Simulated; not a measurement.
## Twisted graphene bilayer, 50.57° (148 atoms): a reference run and its variants

The cell holds 148 atoms: 148 C. Its edges and angles: a = 14.964 Å, b = 14.964 Å, c = 15.530 Å, α = 90.0°, β = 90.0°, γ = 120.0°. It derives from C (graphene). Graphene (a = 2.46 Å) under graphene (a = 2.46 Å), bilayer, commensurate cell of 37 unit cells a layer, twist 50.57 deg; facing planes 3.53 Å apart as built; 12 Å of vacuum; minimised with a classical potential. Regions: layer 1, 74 atoms (74 C); layer 2, 74 atoms (74 C). Vacuum lies along c.

Geometry: as built.

Reference run: Kohn-Sham DFT, PBE+D3(BJ), PAW (set soft_2), plane waves, cutoff 420 eV, Γ point, gaussian smearing of 0.025 eV.

* r.m.s. force component: 0.01519 eV/Å
* SCF cycles: 9
* time: 61 s on 4 threads of Intel Xeon Platinum 8488C (Sapphire Rapids), shared host

Variants, in no order:
A. functional LDA (no dispersion)
B. cutoff 500 eV
C. support functions low

Q: Order the variants from the smallest to the largest r.m.s. change of the forces.

B, C, A.

| variant | Δ force, r.m.s. (meV/Å) | share of r.m.s. force (%) |
| --- | --- | --- |
| B. cutoff 500 eV | 0.158 | - |
| C. support functions low | 2.21 | - |
| A. functional LDA (no dispersion) | 5.16 | - |

[Hosts, paths, dates, database ids (printed as entryN), source tags and the programs' standing remarks are cut or masked in the printed files.]
